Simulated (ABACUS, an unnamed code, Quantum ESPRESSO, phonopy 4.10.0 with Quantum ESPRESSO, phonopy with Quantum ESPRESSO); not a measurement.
## Be3Ga (Pm-3m): zone-centre modes from displaced atoms

Is this structure of Be3Ga (Pm-3m) stable at the zone centre?

Method: DFT PBE, scalar-relativistic, plane waves, PseudoDojo norm-conserving pseudopotentials (first level), in Quantum ESPRESSO 7.5.

Report form: the programs' logs are mostly left out.

The structure was built from a prototype and need not be the compound's stable phase.

### Step 1. Set-up

It takes space group Pm-3m (No. 221, cubic). The conventional cell has a = 3.456 Å, b = 3.456 Å, c = 3.456 Å, α = 90.00°, β = 90.00°, γ = 90.00°. Ga has 12 Be at 2.44 Å nearest. Be has 4 Ga at 2.44 Å and 8 Be at 2.44 Å nearest. Farther neighbours are not listed.

### Step 2. A probe with smearing

A cheap run with smearing and empty bands tells whether the crystal has a gap, which sets the smearing width and the k meshes later on.

This step: DFT PBE, scalar-relativistic, plane waves, PAW; PAW set soft_1 (unnamed code).

input.yaml

```yaml
crystal:
  lattice:
    - [3.45604904, 0.0, 0.0]
    - [0.0, 3.45604904, 0.0]
    - [0.0, 0.0, 3.45604904]
  atoms:
    - { symbol: Ga, position: [0.0, 0.0, 0.0] }
    - { symbol: Be, position: [0.0, 0.5, 0.5] }
    - { symbol: Be, position: [0.5, 0.0, 0.5] }
    - { symbol: Be, position: [0.5, 0.5, 0.0] }
kpoints:
  mp_grid: { grid: [6, 6, 6] }
hamiltonian:
  xc: pbe
  pseudopotentials: { kind: paw, paw: { folder: soft_1 } }
scf:
  occupations: { method: gaussian, width: 0.1 }
output:
  forces: true
  stress: true
  eigenvalues: true
```

Command:

```bash
$ dft run input.yaml --threads 2 --pin off --max-ram 5120MiB --backend cpu --events-out ev --progress --plain --runs-dir out
```

Wall time 0.77 s (2 threads of AMD EPYC 7R43, shared host); peak memory 0.34 GiB.

Worked out from the results:

```yaml
pressure: 2.610 GPa
volume_per_atom: 10.32 Å³
gap_on_the_k_mesh: 0 eV
```

No gap opens on this mesh, so smearing is kept; the start stands at 2.6 GPa.

### Step 3. Relaxing the cell, Quantum ESPRESSO PBE

A level has its own equilibrium cell, which is sought here. Plane waves with PseudoDojo NC potentials: the basis doesn't move with the atoms and converges with the cutoff.

This step: DFT PBE, scalar-relativistic, plane waves, PseudoDojo norm-conserving pseudopotentials (Quantum ESPRESSO 7.5).

relax.py

```python
import os
import numpy as np
from ase.io import read, write
from ase.calculators.espresso import Espresso, EspressoProfile
from ase.constraints import FixSymmetry
from ase.optimize import BFGS
from ase.filters import FrechetCellFilter

def calculator(label):
    return Espresso(profile=EspressoProfile(command='mpirun -n 2 pw.x -nk 2', pseudo_dir=os.path.abspath('pseudo')), directory=label,
                    pseudopotentials={'Ga': 'Ga.upf', 'Be': 'Be.upf'}, kpts=(12, 12, 12),
                    input_data=dict(ecutwfc=92.0, ecutrho=368.0, occupations='smearing', smearing='fd', degauss=0.00735, conv_thr=1e-10,
                                    mixing_beta=0.7, electron_maxstep=200, tprnfor=True, tstress=True))

atoms = read('POSCAR')
atoms.set_constraint(FixSymmetry(atoms, symprec=1e-3))
atoms.calc = calculator('relax')
opt = BFGS(FrechetCellFilter(atoms), trajectory='relax.traj')
if not opt.run(fmax=0.002, steps=80):
    raise RuntimeError('relaxation not converged')
print('cell', atoms.cell.cellpar().round(4), 'volume per atom', round(atoms.get_volume() / len(atoms), 4))
```

POSCAR

```
Ga Be
 1.0000000000000000
     3.4560490399999999    0.0000000000000000    0.0000000000000000
     0.0000000000000000    3.4560490399999999    0.0000000000000000
     0.0000000000000000    0.0000000000000000    3.4560490399999999
 Ga  Be 
   1   3
Direct
  0.0000000000000000  0.0000000000000000  0.0000000000000000
  0.0000000000000000  0.5000000000000000  0.5000000000000000
  0.5000000000000000  0.0000000000000000  0.5000000000000000
  0.5000000000000000  0.5000000000000000  0.0000000000000000
```

Command:

```bash
$ python relax.py
```

Step by step:

```csv
step,energy less that of the first step (eV),volume (Å³)
1,0.0000,41.28
2,-0.0008,41.34
3,-0.0054,42.09
4,-0.0054,42.10
```

```csv
"conventional cell, symmetrised",before,after,change
a (Å),3.456,3.479,+0.7 %
b (Å),3.456,3.479,+0.7 %
c (Å),3.456,3.479,+0.7 %
volume (Å³/atom),10.32,10.53,+2.0 %
```

Final coordinates:

```xyz
4
Lattice="3.4788 0.0000 0.0000 0.0000 3.4788 0.0000 0.0000 0.0000 3.4788" Properties=species:S:1:pos:R:3 pbc="T T T"
Ga    0.0000    0.0000    0.0000
Be    0.0000    1.7394    1.7394
Be    1.7394    0.0000    1.7394
Be    1.7394    1.7394    0.0000
```

Numbers from this step:

```
volume per atom : 10.53 Å³
```

The cutoff is raised for this step, since the stress converges more slowly than the forces and a low one would shrink the cell.

### Step 4. Forces on displaced atoms, Quantum ESPRESSO PBE (own cell)

At the zone centre all cells move alike, so single atoms of the unit cell are moved, by 0.01 Å along the few directions that symmetry leaves unlike.

forces.py

```python
import os
import numpy as np
from ase.io import read, write
from ase.calculators.espresso import Espresso, EspressoProfile
from glob import glob

def calculator(label):
    return Espresso(profile=EspressoProfile(command='mpirun -n 2 pw.x -nk 2', pseudo_dir=os.path.abspath('pseudo')), directory=label,
                    pseudopotentials={'Ga': 'Ga.upf', 'Be': 'Be.upf'}, kpts=(12, 12, 12),
                    input_data=dict(ecutwfc=76.0, ecutrho=304.0, occupations='smearing', smearing='fd', degauss=0.00735, conv_thr=1e-10,
                                    mixing_beta=0.7, electron_maxstep=200, tprnfor=True, tstress=False))

forces = []
for name in sorted(glob('POSCAR-*')):
    atoms = read(name, format='vasp')
    atoms.calc = calculator(name.replace('POSCAR', 'disp'))
    forces.append(atoms.get_forces())
    print(name, 'energy', round(atoms.get_potential_energy(), 6), 'eV  largest force', round(float(abs(forces[-1]).max()), 5), 'eV/A', flush=True)
np.save('forces.npy', np.array(forces))
```

POSCAR

```
Ga Be
 1.0000000000000000
     3.4788265000000020    0.0000000000000000    0.0000000000000000
     0.0000000000000000    3.4788265000000020    0.0000000000000000
     0.0000000000000000    0.0000000000000000    3.4788265000000020
 Ga  Be 
   1   3
Direct
  0.0000000000000000  0.0000000000000000  0.0000000000000000
  0.0000000000000000  0.5000000000000000  0.5000000000000000
  0.5000000000000000  0.0000000000000000  0.5000000000000000
  0.5000000000000000  0.5000000000000000  0.0000000000000000
```

displace.py

```python
import phonopy
from phonopy.interface.calculator import read_crystal_structure, write_supercells_with_displacements

cell, info = read_crystal_structure('POSCAR', interface_mode='vasp')
ph = phonopy.Phonopy(cell, supercell_matrix=[1, 1, 1], primitive_matrix='P')
ph.generate_displacements(distance=0.01)
write_supercells_with_displacements('vasp', ph.supercell, ph.supercells_with_displacements)
ph.save('phonopy_disp.yaml')
print(len(ph.supercells_with_displacements), 'displaced supercells of', len(ph.supercell), 'atoms')
```

Command:

```bash
$ python displace.py
$ python forces.py
```

The largest force components lie between 0.031 and 0.068 eV/Å.

### Step 5. Force constants by phonopy, Quantum ESPRESSO PBE (own cell)

Forces over shifts give the constants, symmetry fills in the rest, and the drift of the forces is removed so that the acoustic modes vanish at Γ.

phonons.py

```python
import numpy as np
import phonopy

ph = phonopy.load('phonopy_disp.yaml', produce_fc=False, is_nac=False)
f = np.load('forces.npy')
ph.forces = f - f.mean(axis=1, keepdims=True)
ph.produce_force_constants()
ph.symmetrize_force_constants()
ph.run_qpoints([[0, 0, 0]])
print('THz', np.round(ph.qpoints.frequencies[0], 3))
ph.set_irreps([0, 0, 0], degeneracy_tolerance=0.05)
ph.show_irreps()
```

Command:

```bash
$ python phonons.py
```

Numbers from this step:

```yaml
highest_optical_zone_centre_mode_no_lo_to_term: 396.4 cm⁻¹
lowest_optical_zone_centre_mode: 233.6 cm⁻¹
```

No LO-TO term; unit eigenvectors of the mass-weighted matrix. The modes at Γ (shares of kinetic energy by element, %):

```csv
mode,frequency (cm⁻¹),symmetry,Ga %,Be %
1,0.0,T1u,72,28
2,0.0,T1u,72,28
3,0.0,T1u,72,28
4,233.6,T1u,13,87
5,233.6,T1u,13,87
6,233.6,T1u,13,87
7,362.0,T1u,15,85
8,362.0,T1u,15,85
9,362.0,T1u,15,85
10,396.4,T2u,0,100
11,396.4,T2u,0,100
12,396.4,T2u,0,100
```

Displacements in mode 4 (233.6 cm⁻¹), the largest set to 1:
```
Ga1 -0.14  0.00  0.00
Be2  1.00  0.00  0.00
Be3  0.04  0.00  0.00
Be4  0.04  0.00  0.00
```

Displacements in mode 8 (362.0 cm⁻¹), the largest set to 1:
```
Ga1 -0.22  0.00  0.00
Be2 -0.32  0.00  0.00
Be3  1.00  0.00  0.00
Be4  1.00  0.00  0.00
```

The lowest optical mode at Γ lies at 234 cm⁻¹.

### Step 6. The level's own cell, ABACUS PBE

This step: DFT PBE, scalar-relativistic, plane waves, PseudoDojo norm-conserving pseudopotentials (ABACUS 3.10.1).

relax.py

```python
import os
import numpy as np
from ase.io import read, write
import re
import subprocess
from ase.calculators.calculator import Calculator, all_changes
from ase.data import atomic_masses, atomic_numbers
from ase.units import Bohr, GPa
from ase.constraints import FixSymmetry
from ase.optimize import BFGS
from ase.filters import FrechetCellFilter

INPUT = """INPUT_PARAMETERS
calculation scf
basis_type pw
dft_functional pbe
ecutwfc 92.0
pseudo_dir ../pseudo
smearing_method fd
smearing_sigma 0.00735
scf_thr 1e-10
scf_nmax 200
mixing_type broyden
mixing_beta 0.5
symmetry 1
cal_force 1
cal_stress 1
"""
KPT = "K_POINTS\n0\nGamma\n12 12 12 0 0 0\n"


class Abacus(Calculator):
    implemented_properties = ['energy', 'free_energy', 'forces', 'stress']

    def calculate(self, atoms=None, properties=None, system_changes=all_changes):
        super().calculate(atoms, properties, system_changes)
        a, d = self.atoms, self.directory
        elements = list(dict.fromkeys(a.symbols))
        stru = 'ATOMIC_SPECIES\n' + ''.join(f'{e} {atomic_masses[atomic_numbers[e]]:.4f} {e}.upf\n' for e in elements)
        stru += f'\nLATTICE_CONSTANT\n{1 / Bohr:.10f}\n\nLATTICE_VECTORS\n' + ''.join('%.10f %.10f %.10f\n' % tuple(v) for v in a.cell)
        stru += '\nATOMIC_POSITIONS\nDirect\n'
        for e in elements:
            x = a.get_scaled_positions(wrap=False)[a.symbols == e]
            stru += f'\n{e}\n0.0\n{len(x)}\n' + ''.join('%.10f %.10f %.10f 1 1 1\n' % tuple(v) for v in x)
        os.makedirs(d, exist_ok=True)
        for name, text in (('INPUT', INPUT), ('KPT', KPT), ('STRU', stru)):
            open(f'{d}/{name}', 'w').write(text)
        subprocess.run('abacus > abacus.out', shell=True, cwd=d, check=True)
        log = open(f'{d}/OUT.ABACUS/running_scf.log').read()
        if 'convergence has not been achieved' in log:
            raise RuntimeError('SCF not converged')
        rows = lambda head, n, k: np.array([l.split()[-3:] for l in log.split(head)[-1].split('\n') if len(l.split()) == k and re.search(r'\d\.\d', l)][:n], float)
        self.results['energy'] = self.results['free_energy'] = float(re.findall(r'!FINAL_ETOT_IS\s+(\S+)', log)[-1])
        self.results['forces'] = rows('TOTAL-FORCE (eV/Angstrom)', len(a), 4)
        if 'TOTAL-STRESS' in log:
            self.results['stress'] = -rows('TOTAL-STRESS (KBAR)', 3, 3).flat[[0, 4, 8, 5, 2, 1]] * 0.1 * GPa


def calculator(label):
    return Abacus(directory=label)

atoms = read('POSCAR')
atoms.set_constraint(FixSymmetry(atoms, symprec=1e-3))
atoms.calc = calculator('relax')
opt = BFGS(FrechetCellFilter(atoms), trajectory='relax.traj')
if not opt.run(fmax=0.002, steps=80):
    raise RuntimeError('relaxation not converged')
print('cell', atoms.cell.cellpar().round(4), 'volume per atom', round(atoms.get_volume() / len(atoms), 4))
```

POSCAR is that of step 4.

Command:

```bash
$ OMP_NUM_THREADS=2 python relax.py
```

Hardly anything moved in the relaxation; the energy changed by under 0.2 meV an atom.

Its volume is that of the first level within 0.05 %. The cutoff is raised for this step, since the stress converges more slowly than the forces and a low one would shrink the cell.

### Step 7. Forces on displaced atoms, ABACUS PBE (own cell)

forces.py

```python
import os
import numpy as np
from ase.io import read, write
import re
import subprocess
from ase.calculators.calculator import Calculator, all_changes
from ase.data import atomic_masses, atomic_numbers
from ase.units import Bohr, GPa
from glob import glob

INPUT = """INPUT_PARAMETERS
calculation scf
basis_type pw
dft_functional pbe
ecutwfc 76.0
pseudo_dir ../pseudo
smearing_method fd
smearing_sigma 0.00735
scf_thr 1e-10
scf_nmax 200
mixing_type broyden
mixing_beta 0.5
symmetry 1
cal_force 1
cal_stress 0
"""
KPT = "K_POINTS\n0\nGamma\n12 12 12 0 0 0\n"


class Abacus(Calculator):
    implemented_properties = ['energy', 'free_energy', 'forces', 'stress']

    def calculate(self, atoms=None, properties=None, system_changes=all_changes):
        super().calculate(atoms, properties, system_changes)
        a, d = self.atoms, self.directory
        elements = list(dict.fromkeys(a.symbols))
        stru = 'ATOMIC_SPECIES\n' + ''.join(f'{e} {atomic_masses[atomic_numbers[e]]:.4f} {e}.upf\n' for e in elements)
        stru += f'\nLATTICE_CONSTANT\n{1 / Bohr:.10f}\n\nLATTICE_VECTORS\n' + ''.join('%.10f %.10f %.10f\n' % tuple(v) for v in a.cell)
        stru += '\nATOMIC_POSITIONS\nDirect\n'
        for e in elements:
            x = a.get_scaled_positions(wrap=False)[a.symbols == e]
            stru += f'\n{e}\n0.0\n{len(x)}\n' + ''.join('%.10f %.10f %.10f 1 1 1\n' % tuple(v) for v in x)
        os.makedirs(d, exist_ok=True)
        for name, text in (('INPUT', INPUT), ('KPT', KPT), ('STRU', stru)):
            open(f'{d}/{name}', 'w').write(text)
        subprocess.run('abacus > abacus.out', shell=True, cwd=d, check=True)
        log = open(f'{d}/OUT.ABACUS/running_scf.log').read()
        if 'convergence has not been achieved' in log:
            raise RuntimeError('SCF not converged')
        rows = lambda head, n, k: np.array([l.split()[-3:] for l in log.split(head)[-1].split('\n') if len(l.split()) == k and re.search(r'\d\.\d', l)][:n], float)
        self.results['energy'] = self.results['free_energy'] = float(re.findall(r'!FINAL_ETOT_IS\s+(\S+)', log)[-1])
        self.results['forces'] = rows('TOTAL-FORCE (eV/Angstrom)', len(a), 4)
        if 'TOTAL-STRESS' in log:
            self.results['stress'] = -rows('TOTAL-STRESS (KBAR)', 3, 3).flat[[0, 4, 8, 5, 2, 1]] * 0.1 * GPa


def calculator(label):
    return Abacus(directory=label)

forces = []
for name in sorted(glob('POSCAR-*')):
    atoms = read(name, format='vasp')
    atoms.calc = calculator(name.replace('POSCAR', 'disp'))
    forces.append(atoms.get_forces())
    print(name, 'energy', round(atoms.get_potential_energy(), 6), 'eV  largest force', round(float(abs(forces[-1]).max()), 5), 'eV/A', flush=True)
np.save('forces.npy', np.array(forces))
```

POSCAR is that of step 6.

displace.py is that of step 4.

Command:

```bash
$ python displace.py
$ OMP_NUM_THREADS=2 python forces.py
```

The run was cut off at its time limit.

The time allotted to this level ran out, so this level gives no phonons.

### Step 8. Outcome

```yaml
space_group_after_relaxation: Pm-3m
highest_optical_zone_centre_mode_no_lo_to_term_first_level: 396.4 cm⁻¹
```

What this shows: With Quantum ESPRESSO PBE the optical modes of Be3Ga at the zone centre run from 234 to 396 cm⁻¹, so it is stable at Γ. No phonons were obtained from ABACUS PBE. These are harmonic frequencies at zero temperature: anharmonic shifts and linewidths and thermal expansion are left out. In a metal the frequencies hang on the k mesh and the smearing, most of all near Kohn anomalies. The runs are without spin polarisation, although the cell has an odd electron count or an open d or f shell, so a magnetic state was not tested. The structure is a hypothetical one, built on a prototype.

[Host names and launcher messages were left out of these logs when they were recorded.]

[Logs are printed without paths, hosts, clocks, repeated set-up lines and the standing remarks that a program may print on its own settings, such as how far it seeks lower states.]

[Hosts, paths, dates, database ids (printed as entryN), source tags and the programs' standing remarks are cut or masked in the printed files.]
